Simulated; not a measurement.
**Levels of theory for the phonons of Tl2PtC2 (built on the sites of a database entry of Na2PdC2)**

Which level is worth its cost for the vibrations of Tl2PtC2 (built on the sites of a database entry of Na2PdC2)?

Method: DFT PBEsol, scalar-relativistic, plane waves, PAW, in the first sound run; inputs show where later runs differ.

This is a report of a sequence of runs, with most program output left out.

The structure was built from a prototype and need not be the compound's stable phase.

## 1. The starting structure

Symmetry: P-3m1, No. 164, trigonal system. The conventional cell has a = 4.174 Å, b = 4.174 Å, c = 4.887 Å, α = 90.00°, β = 90.00°, γ = 120.00°. Nearest to Tl lie 3 C at 2.46 Å. Nearest to Pt lie 2 C at 1.86 Å. C has 1 C at 1.17 Å and 1 Pt at 1.86 Å and 3 Tl at 2.46 Å nearest. Farther neighbours are not listed.

## 2. Rough relaxation

The start is far from rest, so a relaxation with loose tolerances brings it close first.

The input, input.yaml:

```yaml
crystal:
  lattice:
    - [4.17381, 0.0, 0.0]
    - [-2.0869, 3.61462, 0.0]
    - [0.0, 0.0, 4.88691]
  atoms:
    - { symbol: Tl, position: [0.33333333, 0.66666667, 0.720101] }
    - { symbol: Tl, position: [0.66666667, 0.33333333, 0.279899] }
    - { symbol: Pt, position: [0.0, 0.0, 0.0] }
    - { symbol: C, position: [0.0, 0.0, 0.62008] }
    - { symbol: C, position: [0.0, 0.0, 0.37992] }
kpoints:
  mp_grid: { grid: [6, 6, 4] }
hamiltonian:
  xc: pbesol
scf:
  occupations: { method: gaussian, width: 0.1 }
output:
  forces: true
  stress: true
  eigenvalues: true
relax:
  adjacent_minimum: "off"
  f_tol: 0.05
  max_steps: 80
  cell: { stress_tol: 0.5 }
```

On the command line:

```sh
dft run input.yaml --threads 8 --pin off --max-ram 14336MiB --backend cpu --events-out ev --progress --plain --runs-dir out
```

Run time: 6.7 s. Hardware: 8 threads of Arm Neoverse V2, shared host; peak memory 0.56 GiB.

The steps of the relaxation:

| step | energy less that of the first step (eV) | largest force component (eV/Å) | pressure (GPa) | volume (Å³) |
| --- | --- | --- | --- | --- |
| 1 | 0.0000 | 7.1553 | 47.79 | 73.73 |
| 2 | -2.2512 | 0.5286 | 16.67 | 84.80 |
| 3 | -2.9713 | 0.9493 | 5.57 | 94.27 |
| 4 | -3.1669 | 0.6178 | 0.54 | 101.56 |
| 5 | -3.1839 | 0.1716 | -0.08 | 103.35 |
| 6 | -3.1849 | 0.0578 | 0.01 | 103.36 |
| 7 | -3.1849 | 0.0038 | -0.12 | 103.38 |
| 8* | -3.3385 | 0.0610 | 1.72 | 103.38 |
| 9 | -3.3653 | 0.0903 | 0.65 | 106.44 |
| 10 | -3.3649 | 0.5856 | -0.51 | 108.87 |
| 11 | -3.3684 | 0.0053 | -0.01 | 108.51 |
| 12* | -3.3736 | 0.0032 | -0.02 | 108.51 |

Relaxation steps marked * repeat the geometry before them on a plane-wave basis chosen anew for their cell, so energy and pressure can jump there.

Forces are held to the 12 operations that the run works with; a distortion that breaks them can't arise in this run.

| cell as run | before | after | change |
| --- | --- | --- | --- |
| a (Å) | 4.174 | 4.901 | +17.4 % |
| b (Å) | 4.174 | 4.901 | +17.4 % |
| c (Å) | 4.887 | 5.216 | +6.7 % |
| volume (Å³/atom) | 14.75 | 21.70 | +47.2 % |

The atoms that moved most (Å, as changes of fractional coordinates times the final cell):

| atom | dx | dy | dz | length |
| --- | --- | --- | --- | --- |
| Tl1 | 0.000 | 0.000 | 0.408 | 0.408 |
| Tl2 | 0.000 | 0.000 | -0.408 | 0.408 |
| C5 | 0.000 | 0.000 | -0.008 | 0.008 |
| C4 | 0.000 | 0.000 | 0.008 | 0.008 |

Final coordinates:

```xyz
5
Lattice="4.9012 0.0000 0.0000 -2.4506 4.2445 0.0000 0.0000 0.0000 5.2158" Properties=species:S:1:pos:R:3 pbc="T T T"
Tl    0.0000    2.8297    4.1636
Tl    2.4506    1.4148    1.0522
Pt    0.0000    0.0000    0.0000
C     0.0000    0.0000    3.2419
C     0.0000    0.0000    1.9739
```

Numbers from this step:

| Item | Value |
| --- | --- |
| pressure | -0.01788 GPa |
| volume per atom | 21.70 Å³ |
| gap on the k-mesh | 0 eV |

In this step the volume went from 14.75 to 21.70 Å³/atom.

## 3. Relaxation

The cell and atoms are relaxed, since residual forces and stress would shift the frequencies.

The input, input.yaml:

```yaml
crystal:
  lattice:
    - [4.9011535823, -3.3898e-06, 0.0]
    - [-2.4505738555, 4.244525205, 0.0]
    - [0.0, 0.0, 5.2158428852]
  atoms:
    - { symbol: Tl, position: [0.3333333333, 0.6666666667, 0.7982661451] }
    - { symbol: Tl, position: [0.6666666667, 0.3333333333, 0.2017338549] }
    - { symbol: Pt, position: [0.0, 0.0, 0.0] }
    - { symbol: C, position: [0.0, 0.0, 0.6215507173] }
    - { symbol: C, position: [0.0, 0.0, 0.3784492827] }
kpoints:
  mp_grid: { grid: [9, 9, 8] }
hamiltonian:
  xc: pbesol
scf:
  occupations: { method: gaussian, width: 0.1 }
output:
  forces: true
  stress: true
  eigenvalues: true
  write_density: true
  write_potential: true
  elf: true
  volumetric_format: npy
relax:
  adjacent_minimum: "off"
  f_tol: 0.005
  max_steps: 80
  cell: { stress_tol: 0.05 }
```

Run time: 9.2 s. Hardware: 8 threads; peak memory 0.66 GiB; 68 s of CPU time.

Step by step:

| step | energy less that of the first step (eV) | largest force component (eV/Å) | pressure (GPa) | volume (Å³) |
| --- | --- | --- | --- | --- |
| 1 | 0.0000 | 0.1236 | 0.04 | 108.51 |
| 2 | -0.0005 | 0.0703 | -0.04 | 108.78 |
| 3 | -0.0007 | 0.0093 | 0.04 | 108.67 |
| 4 | -0.0006 | 0.0040 | -0.01 | 108.73 |
| 5* | -0.0008 | 0.0040 | 0.00 | 108.73 |

Relaxation steps marked * repeat the geometry before them on a plane-wave basis chosen anew for their cell, so energy and pressure can jump there.

Forces are held to the 12 operations that the run works with; a distortion that breaks them can't arise in this run.

| conventional cell, symmetrised | before | after | change |
| --- | --- | --- | --- |
| a (Å) | 4.901 | 4.910 | +0.2 % |
| b (Å) | 4.901 | 4.910 | +0.2 % |
| c (Å) | 5.216 | 5.208 | -0.1 % |
| volume (Å³/atom) | 21.70 | 21.75 | +0.2 % |

The atoms that moved most (Å, as changes of fractional coordinates times the final cell):

| atom | dx | dy | dz | length |
| --- | --- | --- | --- | --- |
| Tl1 | 0.000 | 0.000 | -0.015 | 0.015 |
| Tl2 | 0.000 | 0.000 | 0.015 | 0.015 |

The relaxed structure:

```cif
data_structure
_symmetry_space_group_name_H-M 'P 1'
_symmetry_Int_Tables_number 1
_cell_length_a 4.9098
_cell_length_b 4.9098
_cell_length_c 5.2085
_cell_angle_alpha 90.000
_cell_angle_beta 90.000
_cell_angle_gamma 120.000
_cell_volume 108.73
loop_
_atom_site_label
_atom_site_type_symbol
_atom_site_fract_x
_atom_site_fract_y
_atom_site_fract_z
_atom_site_occupancy
Tl1 Tl 0.33333 0.66667 0.79542 1
Tl2 Tl 0.66667 0.33333 0.20458 1
Pt3 Pt 0.00000 0.00000 0.00000 1
C4 C 0.00000 0.00000 0.62188 1
C5 C 0.00000 0.00000 0.37812 1
```

This step gave:

```yaml
pressure: -0.004401 GPa
volume_per_atom: 21.75 Å³
```

Electrostatic potential energy in the ac plane at fractional y = 0.000, with atoms of Pt and C within 0.2 Å of it. With pseudopotentials it is smooth inside the atoms' cores, unlike the true potential.

Ten even steps from '_' (-68 eV) to '@' (12 eV), each cell a mean:
```
__..++@@@@@@@@@@@@@@@@%%--__
--++%%@@@@@@@@@@@@@@@@@@**--
##%%@@@@@@@@@@@@@@@@@@@@@@%%
**##@@@@@@@@@@@@@@@@@@@@%%**
__==%%@@@@@@@@@@@@@@@@@@##::
__==%%@@@@@@@@@@@@@@@@@@##::
==##@@@@@@@@@@@@@@@@@@@@%%++
::++@@@@@@@@@@@@@@@@@@@@%%==
__--%%@@@@@@@@@@@@@@@@@@##..
--**@@@@@@@@@@@@@@@@@@@@%%==
##%%@@@@@@@@@@@@@@@@@@@@@@%%
++##%%@@@@@@@@@@@@@@@@@@%%**
__::**@@@@@@@@@@@@@@@@%%++..
____++%%@@@@@@@@@@@@@@##::__
```
Columns run along a (4.9 Å; values clipped at the 3rd and 97th percentile), rows up along c (5.2 Å). Atoms in or near the plane, at fractional coordinates: Pt at (0.00, 0.00), C at (0.00, 0.62), C at (0.00, 0.38).

ELF in the ac plane at fractional y = 0.000, with atoms of Pt and C within 0.2 Å of it. It is the smooth field of the valence electrons, not physical close to the nuclei.

Ten even steps from '0' (0.04) to '9' (0.83), each cell a mean:
```
87532111113468
55332122112345
44321123211344
99731123211589
37841012102685
26851000002684
99851000003799
68851000003787
15751011002673
79841122102688
87531123211467
33321122212333
76432111113457
87532100123468
```
Columns run along a (4.9 Å), rows up along c (5.2 Å). Atoms in or near the plane, at fractional coordinates: Pt at (0.00, 0.00), C at (0.00, 0.62), C at (0.00, 0.38).

Valence density in the ac plane at fractional y = 0.000, with atoms of Pt and C within 0.2 Å of it. It is the smooth field of the valence electrons, not physical close to the nuclei.

Ten steps, logarithmic in the rise over the least value, from '_' (0 e/Å³) to '@' (11 e/Å³), each cell a mean:
```
@@%%**--....____....::==##@@
##**==::..............--++##
++==--................::--==
++==--..____....____..::--++
**++--..____________..::==++
**++--..____________..::==**
**++--..____________..::==**
**++--..____________..::==**
**++--..____________..::==++
**++--..____________..::==++
++==--............__..::--==
**++--::..............::==++
%%%%++--............::==**%%
@@@@**--....______..::++%%@@
```
Columns run along a (4.9 Å), rows up along c (5.2 Å). Atoms in or near the plane, at fractional coordinates: Pt at (0.00, 0.00), C at (0.00, 0.62), C at (0.00, 0.38).

In this step the volume went from 21.70 to 21.75 Å³/atom.

## 4. Tight relaxation

Phonons need a cell at rest on their own settings, so the relaxation is repeated with tight tolerances on forces and stress, using the mesh and the filling of the phonon run that follows.

The input, input.yaml:

```yaml
crystal:
  lattice:
    - [4.9097710669, -3.3958e-06, 0.0]
    - [-2.4548825926, 4.2519881686, 0.0]
    - [0.0, 0.0, 5.2084971127]
  atoms:
    - { symbol: Tl, position: [0.3333333333, 0.6666666667, 0.7954187433] }
    - { symbol: Tl, position: [0.6666666667, 0.3333333333, 0.2045812567] }
    - { symbol: Pt, position: [0.0, 0.0, 0.0] }
    - { symbol: C, position: [0.0, 0.0, 0.6218756957] }
    - { symbol: C, position: [0.0, 0.0, 0.3781243043] }
kpoints:
  mp_grid: { grid: [9, 9, 8] }
hamiltonian:
  xc: pbesol
scf:
  occupations: { method: methfessel_paxton, width: 0.2 }
output:
  forces: true
  stress: true
  eigenvalues: true
relax:
  adjacent_minimum: "off"
  f_tol: 0.001
  max_steps: 60
  cell: { stress_tol: 0.01 }
```

Elapsed: 7.2 s, on 8 threads; peak memory 0.67 GiB.

Little changed from the start: no atom moved by 0.005 Å and no cell edge by 0.1 %.

This step gave:

```yaml
pressure: -2.87e-5 GPa
```

The largest force component left is 0.47 meV/Å and the pressure is 0.000 GPa, within the tolerances set. The cell now holds 21.75 Å³/atom.

## 5. Phonons at this level, cutoff 420 eV, task phonons by linear response

Phonons at the base level, against which the other rungs are read.

The input, input.yaml:

```yaml
crystal:
  lattice:
    - [4.9100872428, -3.396e-06, 0.0]
    - [-2.4550406804, 4.2522619851, 0.0]
    - [0.0, 0.0, 5.2084405748]
  atoms:
    - { symbol: Tl, position: [0.3333333333, 0.6666666667, 0.7956906155] }
    - { symbol: Tl, position: [0.6666666667, 0.3333333333, 0.2043093845] }
    - { symbol: Pt, position: [0.0, 0.0, 0.0] }
    - { symbol: C, position: [0.0, 0.0, 0.6218750287] }
    - { symbol: C, position: [0.0, 0.0, 0.3781249713] }
kpoints:
  mp_grid: { grid: [9, 9, 8] }
hamiltonian:
  xc: pbesol
scf:
  occupations: { method: methfessel_paxton, width: 0.2 }
output:
  eigenvalues: true
phonons:
  method: dfpt
```

Elapsed: 52 s, on 8 threads; peak memory 2.2 GiB; 6.3 min of CPU time.

This step gave:

- sum-rule residual before enforcement: 4.58e-5 eV/Å²
- point group: -3m
- highest optical mode at the zone centre (no LO-TO term): 1812 cm⁻¹
- lowest optical zone-centre mode: 11.46 cm⁻¹

Patterns of degenerate modes are one choice out of their space. The modes at Γ (shares of kinetic energy by element, %):

| mode | frequency (cm⁻¹) | symmetry | Tl % | Pt % | C % |
| --- | --- | --- | --- | --- | --- |
| 1 | 0.0 | acoustic | 65 | 31 | 4 |
| 2 | 0.0 | acoustic | 65 | 31 | 4 |
| 3 | 0.0 | acoustic | 65 | 31 | 4 |
| 4 | 11.5 | A2u | 35 | 58 | 7 |
| 5 | 43.5 | A1g | 100 | 0 | 0 |
| 6 | 65.9 | Eg | 100 | 0 | 0 |
| 7 | 65.9 | Eg | 100 | 0 | 0 |
| 8 | 85.8 | Eu | 35 | 62 | 3 |
| 9 | 85.8 | Eu | 35 | 62 | 3 |
| 10 | 246.3 | Eu | 0 | 7 | 93 |
| 11 | 246.3 | Eu | 0 | 7 | 93 |
| 12 | 386.4 | Eg | 0 | 0 | 100 |
| 13 | 386.4 | Eg | 0 | 0 | 100 |
| 14 | 575.9 | A2u | 0 | 11 | 89 |
| 15 | 1812.0 | A1g | 0 | 0 | 100 |

Displacements in mode 5 (43.5 cm⁻¹), the largest set to 1:
```
Tl1  0.00  0.00 -1.00
Tl2  0.00  0.00  1.00
Pt3  0.00  0.00  0.00
C4   0.00  0.00  0.01
C5   0.00  0.00 -0.01
```

Displacements in mode 11 (246.3 cm⁻¹), the largest set to 1:
```
Tl1 -0.01  0.00  0.00
Tl2 -0.01  0.00  0.00
Pt3 -0.10  0.00  0.00
C4   1.00  0.04  0.00
C5   1.00  0.04  0.00
```

Acoustic zeros apart, the lowest mode solved is real, 11.5 cm⁻¹.

## 6. Relaxation at the next level, cutoff 420 eV, level LDA, PAW

LDA is the simplest rung. It overbinds, so a smaller cell is to be expected. The cell is relaxed at this level first, starting from the base cell; the level goes from PBEsol, PAW to LDA, PAW.

This step: DFT LDA, scalar-relativistic, plane waves, PAW.

input.yaml, as its differences from that of step 5:

```diff
@@ -14,3 +14,3 @@
 hamiltonian:
-  xc: pbesol
+  xc: lda
 scf:
@@ -18,4 +18,9 @@
 output:
+  forces: true
+  stress: true
   eigenvalues: true
-phonons:
-  method: dfpt
+relax:
+  adjacent_minimum: "off"
+  f_tol: 0.001
+  max_steps: 60
+  cell: { stress_tol: 0.01 }
```

Run time: 15 s. Hardware: 8 threads; peak memory 0.64 GiB.

Relaxation path:

| step | energy less that of the first step (eV) | largest force component (eV/Å) | pressure (GPa) | volume (Å³) |
| --- | --- | --- | --- | --- |
| 1 | 0.0000 | 0.2469 | -2.41 | 108.75 |
| 2 | -0.0350 | 0.1535 | 0.61 | 103.00 |
| 3 | -0.0360 | 0.0420 | -0.06 | 104.21 |
| 4 | -0.0362 | 0.0160 | 0.00 | 104.12 |
| 5 | -0.0362 | 0.0017 | 0.00 | 104.11 |
| 6 | -0.0362 | 0.0006 | 0.00 | 104.11 |
| 7* | -0.0324 | 0.0026 | -0.04 | 104.11 |
| 8 | -0.0325 | 0.0008 | 0.00 | 104.03 |
| 9* | -0.0325 | 0.0008 | 0.00 | 104.03 |

Relaxation steps marked * repeat the geometry before them on a plane-wave basis chosen anew for their cell, so energy and pressure can jump there.

The run keeps the 12 symmetry operations that it works with, so distortions that break them were not tested.

| conventional cell, symmetrised | before | after | change |
| --- | --- | --- | --- |
| a (Å) | 4.910 | 4.814 | -2.0 % |
| b (Å) | 4.910 | 4.814 | -2.0 % |
| c (Å) | 5.208 | 5.183 | -0.5 % |
| volume (Å³/atom) | 21.75 | 20.81 | -4.3 % |

This step gave:

| Property | Result |
| --- | --- |
| pressure | -0.003494 GPa |
| volume per atom | 20.81 Å³ |

The volume is 20.81 Å³/atom, -4.3 % against the base level.

The cell shrank by 4.3 % in volume.

## 7. Phonons at this level, cutoff 420 eV, task phonons by linear response (run 2)

Phonons at this level's own cell.

The input, input.yaml:

```yaml
crystal:
  lattice:
    - [4.8142442629, -3.3297e-06, 0.0]
    - [-2.4071192478, 4.1692594965, 0.0]
    - [0.0, 0.0, 5.1826458144]
  atoms:
    - { symbol: Tl, position: [0.3333333333, 0.6666666667, 0.7956752856] }
    - { symbol: Tl, position: [0.6666666667, 0.3333333333, 0.2043247144] }
    - { symbol: Pt, position: [0.0, 0.0, 0.0] }
    - { symbol: C, position: [0.0, 0.0, 0.6217691734] }
    - { symbol: C, position: [0.0, 0.0, 0.3782308266] }
kpoints:
  mp_grid: { grid: [9, 9, 8] }
hamiltonian:
  xc: lda
scf:
  occupations: { method: methfessel_paxton, width: 0.2 }
output:
  eigenvalues: true
phonons:
  method: dfpt
```

Wall time 51 s (8 threads); peak memory 2.1 GiB.

Patterns of degenerate modes are one choice out of their space. The modes at Γ (shares of kinetic energy by element, %):

| mode | frequency (cm⁻¹) | symmetry | Tl % | Pt % | C % |
| --- | --- | --- | --- | --- | --- |
| 1 | 0.0 | acoustic | 65 | 31 | 4 |
| 2 | 0.0 | acoustic | 65 | 31 | 4 |
| 3 | 0.0 | acoustic | 65 | 31 | 4 |
| 4 | 16.5 | A2u | 35 | 58 | 7 |
| 5 | 46.7 | A1g | 100 | 0 | 0 |
| 6 | 70.3 | Eg | 100 | 0 | 0 |
| 7 | 70.3 | Eg | 100 | 0 | 0 |
| 8 | 94.6 | Eu | 35 | 63 | 3 |
| 9 | 94.6 | Eu | 35 | 63 | 3 |
| 10 | 244.9 | Eu | 0 | 6 | 93 |
| 11 | 244.9 | Eu | 0 | 6 | 93 |
| 12 | 390.7 | Eg | 0 | 0 | 100 |
| 13 | 390.7 | Eg | 0 | 0 | 100 |
| 14 | 587.9 | A2u | 0 | 11 | 89 |
| 15 | 1838.1 | A1g | 0 | 0 | 100 |

The highest optical mode at the zone centre (no LO-TO term) is 1838.1 cm⁻¹, +26.1 cm⁻¹ against the base run, at a volume -4.3 % from the base. Acoustic zeros apart, the lowest mode solved is real, 16.5 cm⁻¹.

## 8. Relaxation at the next level, cutoff 420 eV, level PBE, PAW

PBE is the common GGA; it tends to give cells a little large. The cell is relaxed at this level first, starting from the base cell; the level goes from PBEsol, PAW to PBE, PAW.

This step: DFT PBE, scalar-relativistic, plane waves, PAW.

The input, input.yaml:

```yaml
crystal:
  lattice:
    - [4.9100872428, -3.396e-06, 0.0]
    - [-2.4550406804, 4.2522619851, 0.0]
    - [0.0, 0.0, 5.2084405748]
  atoms:
    - { symbol: Tl, position: [0.3333333333, 0.6666666667, 0.7956906155] }
    - { symbol: Tl, position: [0.6666666667, 0.3333333333, 0.2043093845] }
    - { symbol: Pt, position: [0.0, 0.0, 0.0] }
    - { symbol: C, position: [0.0, 0.0, 0.6218750287] }
    - { symbol: C, position: [0.0, 0.0, 0.3781249713] }
kpoints:
  mp_grid: { grid: [9, 9, 8] }
hamiltonian:
  xc: pbe
scf:
  occupations: { method: methfessel_paxton, width: 0.2 }
output:
  forces: true
  stress: true
  eigenvalues: true
relax:
  adjacent_minimum: "off"
  f_tol: 0.001
  max_steps: 60
  cell: { stress_tol: 0.01 }
```

Wall time 17 s (8 threads); peak memory 0.69 GiB.

Relaxation path:

| step | energy less that of the first step (eV) | largest force component (eV/Å) | pressure (GPa) | volume (Å³) |
| --- | --- | --- | --- | --- |
| 1 | 0.0000 | 0.3963 | 3.44 | 108.75 |
| 2 | -0.0808 | 0.1049 | -0.45 | 118.65 |
| 3 | -0.0831 | 0.0546 | -0.07 | 117.64 |
| 4 | -0.0834 | 0.0188 | 0.01 | 117.46 |
| 5 | -0.0833 | 0.0294 | -0.02 | 117.50 |
| 6 | -0.0834 | 0.0003 | 0.00 | 117.49 |
| 7* | -0.0925 | 0.0045 | 0.08 | 117.49 |
| 8 | -0.0924 | 0.0004 | 0.01 | 117.80 |
| 9 | -0.0924 | 0.0002 | 0.00 | 117.83 |
| 10* | -0.0926 | 0.0000 | 0.00 | 117.83 |

Relaxation steps marked * repeat the geometry before them on a plane-wave basis chosen anew for their cell, so energy and pressure can jump there.

Forces are held to the 12 operations that the run works with; a distortion that breaks them can't arise in this run.

| conventional cell, symmetrised | before | after | change |
| --- | --- | --- | --- |
| a (Å) | 4.910 | 5.098 | +3.8 % |
| b (Å) | 4.910 | 5.098 | +3.8 % |
| c (Å) | 5.208 | 5.235 | +0.5 % |
| volume (Å³/atom) | 21.75 | 23.57 | +8.4 % |

The atoms that moved most (Å, as changes of fractional coordinates times the final cell):

| atom | dx | dy | dz | length |
| --- | --- | --- | --- | --- |
| Tl2 | 0.000 | 0.000 | 0.036 | 0.036 |
| Tl1 | 0.000 | 0.000 | -0.036 | 0.036 |

Final coordinates:

```xyz
5
Lattice="5.0982 0.0000 0.0000 -2.5491 4.4151 0.0000 0.0000 0.0000 5.2348" Properties=species:S:1:pos:R:3 pbc="T T T"
Tl    0.0000    2.9434    4.1297
Tl    2.5491    1.4717    1.1052
Pt    0.0000    0.0000    0.0000
C     0.0000    0.0000    3.2527
C     0.0000    0.0000    1.9821
```

The volume is 23.57 Å³/atom, +8.4 % against the base level.

## 9. Phonons at this level, cutoff 420 eV, task phonons by linear response (run 3)

The input, input.yaml:

```yaml
crystal:
  lattice:
    - [5.0981635826, -3.5261e-06, 0.0]
    - [-2.5490787376, 4.4151409382, 0.0]
    - [0.0, 0.0, 5.2348400896]
  atoms:
    - { symbol: Tl, position: [0.3333333333, 0.6666666667, 0.7888834394] }
    - { symbol: Tl, position: [0.6666666667, 0.3333333333, 0.2111165606] }
    - { symbol: Pt, position: [0.0, 0.0, 0.0] }
    - { symbol: C, position: [0.0, 0.0, 0.6213650627] }
    - { symbol: C, position: [0.0, 0.0, 0.3786349373] }
kpoints:
  mp_grid: { grid: [9, 9, 8] }
hamiltonian:
  xc: pbe
scf:
  occupations: { method: methfessel_paxton, width: 0.2 }
output:
  eigenvalues: true
phonons:
  method: dfpt
```

Run time: 54 s. Hardware: 8 threads; peak memory 2.3 GiB.

The highest optical mode at the zone centre (no LO-TO term) is 1804.4 cm⁻¹, -7.6 cm⁻¹ against the base run, at a volume +8.4 % from the base. Acoustic zeros apart, the lowest mode solved is slightly imaginary, 9.5i cm⁻¹, too near zero to call.

(Continued in part 2 of 2.)

[Logs are printed without paths, hosts, clocks, repeated set-up lines and the standing remarks that a program may print on its own settings, such as how far it seeks lower states.]

[Hosts, paths, dates, database ids (printed as entryN), source tags and the programs' standing remarks are cut or masked in the printed files.]
